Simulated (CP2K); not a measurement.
# Core excitations of hydrogen sulfide, part 2 of 2

Wanted: line positions and strengths at the S L₂,₃ edge of hydrogen sulfide.

CP2K 2026.2; core excitations of hydrogen sulfide by linear-response TDDFT with core-valence separation.

So far. Step 4 (GW2X correction, S L₂,₃ edge): The lowest line over the strength cut lies at 165.02 eV, against 162.33 eV (PBEh(45%), aug-cc-pVTZ). Step 5 (Another functional, S L₂,₃ edge): The lowest line over the strength cut lies at 154.09 eV, against 162.33 eV (PBEh(45%), aug-cc-pVTZ).

### 6. Another basis, S L₂,₃ edge

Level of this step: core excitations by linear-response TDDFT with core-valence separation, all-electron GAPW, PBEh(45%), spin-orbit coupling (CP2K).

Changed: basis from aug-cc-pVTZ to pc-1.

Input file run.inp:

```
&GLOBAL
  PROJECT mol
  RUN_TYPE ENERGY
  PRINT_LEVEL LOW
  PREFERRED_DIAG_LIBRARY SCALAPACK
&END GLOBAL
&FORCE_EVAL
  &DFT
    BASIS_SET_FILE_NAME EMSL_BASIS_SETS
    POTENTIAL_FILE_NAME POTENTIAL
    AUTO_BASIS RI_XAS MEDIUM
    CHARGE 0
    &MGRID
      CUTOFF 300
      REL_CUTOFF 50
      NGRIDS 5
    &END MGRID
    &QS
      METHOD GAPW
    &END QS
    &POISSON
      PERIODIC NONE
      PSOLVER WAVELET
    &END POISSON
    &SCF
      SCF_GUESS ATOMIC
      EPS_SCF 1.0E-07
      MAX_SCF 60
    &END SCF
    &RELATIVISTIC
      METHOD ZORA
      ZORA_TYPE MP
      TRANSFORMATION ATOM
    &END RELATIVISTIC
    &XC
      &XC_FUNCTIONAL
        &HYB_GGA_XC_PBEH
          _BETA 0.45
        &END HYB_GGA_XC_PBEH
      &END XC_FUNCTIONAL
      &HF
        FRACTION 0.45
        &MEMORY
          MAX_MEMORY 3000
        &END MEMORY
      &END HF
    &END XC
    &XAS_TDP
      &DONOR_STATES
        DEFINE_EXCITED BY_INDEX
        ATOM_LIST 1
        STATE_TYPES 2p
        N_SEARCH 5
        LOCALIZE
      &END DONOR_STATES
      TAMM_DANCOFF T
      N_EXCITED 16
      EXCITATIONS RCS_SINGLET
      EXCITATIONS RCS_TRIPLET
      SOC
      GRID S 150 200
      &KERNEL
        RI_REGION 3
        &XC_FUNCTIONAL
          &HYB_GGA_XC_PBEH
            _BETA 0.45
          &END HYB_GGA_XC_PBEH
        &END XC_FUNCTIONAL
        &EXACT_EXCHANGE
          FRACTION 0.45
        &END EXACT_EXCHANGE
      &END KERNEL
    &END XAS_TDP
    &LOCALIZE
    &END LOCALIZE
  &END DFT
  &SUBSYS
    &CELL
      ABC 10 10 10
      PERIODIC NONE
    &END CELL
    &TOPOLOGY
      &CENTER_COORDINATES
      &END CENTER_COORDINATES
    &END TOPOLOGY
    &COORD
      S    -0.036967    0.627158    0.000000
      H    -0.945818   -0.370416    0.000000
      H     0.982785   -0.256741    0.000000
    &END COORD
    &KIND S
      BASIS_SET pc-1
      POTENTIAL ALL
    &END KIND
    &KIND H
      BASIS_SET pc-1
      POTENTIAL ALL
    &END KIND
  &END SUBSYS
&END FORCE_EVAL
```

Run with:

```sh
> OMP_NUM_THREADS=2 cp2k.psmp -i run.inp -o run.out
```

Numbers of over 12 decimals in the logs are rounded to 6 here.

The log of the run:

```text
 [... SCF ...]
 Total energy:                                              -400.824052
 [...]
  # Start of calculations for donor state of type 2p for atom   1 of kind S
    The following localized MO(s) have been associated with the donor state(s)
    based on the overlap with the components of a minimal STO basis:
                                             Spin   MO index     overlap(sum)
                                                1          3          1.05179
[...]
1         5      1.000
    Calculations done:
    First singlet XAS excitation energy (eV):                163.328462
    First triplet XAS excitation energy (eV):                163.124037
    First SOC XAS excitation energy (eV):                    162.760229
  !===========================================================================!
  !     End of TDDFPT driven X-rays absorption spectroscopy calculations      !
  !===========================================================================!
 ENERGY| Total FORCE_EVAL ( QS ) energy [hartree]           -400.824052
```

Elapsed: 11 s, on 2 threads of Arm Neoverse V2, shared host; peak memory 0.8 GiB; 17 s of CPU time.

The lowest line over the strength cut lies at 162.96 eV, against 162.33 eV (PBEh(45%), aug-cc-pVTZ).

```
              atom  energy (eV)  states  strength, one atom
S1 (bonded to 2 H)       162.96       1              0.0018
                         163.22       1              0.0023
                         163.61       1              0.0011
                         163.76       1              0.0057
```

### 7. Another basis, S L₂,₃ edge

Changed: basis from aug-cc-pVTZ to aug-pc-1.

Input file run.inp:

```
&GLOBAL
  PROJECT mol
  RUN_TYPE ENERGY
  PRINT_LEVEL LOW
  PREFERRED_DIAG_LIBRARY SCALAPACK
&END GLOBAL
&FORCE_EVAL
  &DFT
    BASIS_SET_FILE_NAME EMSL_BASIS_SETS
    POTENTIAL_FILE_NAME POTENTIAL
    AUTO_BASIS RI_XAS MEDIUM
    CHARGE 0
    &MGRID
      CUTOFF 300
      REL_CUTOFF 50
      NGRIDS 5
    &END MGRID
    &QS
      METHOD GAPW
    &END QS
    &POISSON
      PERIODIC NONE
      PSOLVER WAVELET
    &END POISSON
    &SCF
      SCF_GUESS ATOMIC
      EPS_SCF 1.0E-07
      MAX_SCF 60
    &END SCF
    &RELATIVISTIC
      METHOD ZORA
      ZORA_TYPE MP
      TRANSFORMATION ATOM
    &END RELATIVISTIC
    &XC
      &XC_FUNCTIONAL
        &HYB_GGA_XC_PBEH
          _BETA 0.45
        &END HYB_GGA_XC_PBEH
      &END XC_FUNCTIONAL
      &HF
        FRACTION 0.45
        &MEMORY
          MAX_MEMORY 3000
        &END MEMORY
      &END HF
    &END XC
    &XAS_TDP
      &DONOR_STATES
        DEFINE_EXCITED BY_INDEX
        ATOM_LIST 1
        STATE_TYPES 2p
        N_SEARCH 5
        LOCALIZE
      &END DONOR_STATES
      TAMM_DANCOFF T
      N_EXCITED 16
      EXCITATIONS RCS_SINGLET
      EXCITATIONS RCS_TRIPLET
      SOC
      GRID S 150 200
      &KERNEL
        RI_REGION 3
        &XC_FUNCTIONAL
          &HYB_GGA_XC_PBEH
            _BETA 0.45
          &END HYB_GGA_XC_PBEH
        &END XC_FUNCTIONAL
        &EXACT_EXCHANGE
          FRACTION 0.45
        &END EXACT_EXCHANGE
      &END KERNEL
    &END XAS_TDP
    &LOCALIZE
    &END LOCALIZE
  &END DFT
  &SUBSYS
    &CELL
      ABC 10 10 10
      PERIODIC NONE
    &END CELL
    &TOPOLOGY
      &CENTER_COORDINATES
      &END CENTER_COORDINATES
    &END TOPOLOGY
    &COORD
      S    -0.036967    0.627158    0.000000
      H    -0.945818   -0.370416    0.000000
      H     0.982785   -0.256741    0.000000
    &END COORD
    &KIND S
      BASIS_SET aug-pc-1
      POTENTIAL ALL
    &END KIND
    &KIND H
      BASIS_SET aug-pc-1
      POTENTIAL ALL
    &END KIND
  &END SUBSYS
&END FORCE_EVAL
```

The log of the run:

```text
 [... SCF ...]
 Total energy:                                              -400.828101
 [...]
  # Start of calculations for donor state of type 2p for atom   1 of kind S
    The following localized MO(s) have been associated with the donor state(s)
    based on the overlap with the components of a minimal STO basis:
                                             Spin   MO index     overlap(sum)
                                                1          3          1.05201
[...]
1         5      1.000
    Calculations done:
    First singlet XAS excitation energy (eV):                163.273115
    First triplet XAS excitation energy (eV):                163.084382
    First SOC XAS excitation energy (eV):                    162.717025
  !===========================================================================!
  !     End of TDDFPT driven X-rays absorption spectroscopy calculations      !
  !===========================================================================!
 ENERGY| Total FORCE_EVAL ( QS ) energy [hartree]           -400.828101
```

Run time: 14 s. Hardware: 2 threads; peak memory 0.8 GiB.

The lowest line over the strength cut lies at 162.91 eV, against 162.33 eV (PBEh(45%), aug-cc-pVTZ).

| atom | energy (eV) | states | strength, one atom |
| --- | --- | --- | --- |
| S1 (bonded to 2 H) | 162.91 | 1 | 0.0020 |
|  | 163.16 | 1 | 0.0024 |
|  | 163.49 | 1 | 0.0013 |
|  | 163.61 | 1 | 0.0048 |

### 8. The S L₂,₃ edge level by level

```csv
level,exact exchange (%),S1 (eV)
PBE,0,154.2
PBEh(45%),45,162.8
PBEh(45%) + GW2X,45,165.5
```

First maxima of the broadened partial spectra.

### 9. Results

| Quantity | Value |
| --- | --- |
| S L₂,₃ edge, leading lines, PBEh(45%) + GW2X | S1 165.37 eV |

**Reading.** Lines are vertical, at one geometry, with no vibrational structure. GW2X ionisation energies and lines can be off by 1 to 2 eV either way, and a good line position may hide errors that cancel. Rydberg lines, and the discretised continuum above threshold, depend on the basis and the box.

[Banner, clock and machine lines of the logs are left out without a mark of their own.]

[Logs are printed without paths, hosts, clocks, repeated set-up lines and the standing remarks that a program may print on its own settings, such as how far it seeks lower states.]

[Hosts, paths, dates, database ids (printed as entryN), source tags and the programs' standing remarks are cut or masked in the printed files.]
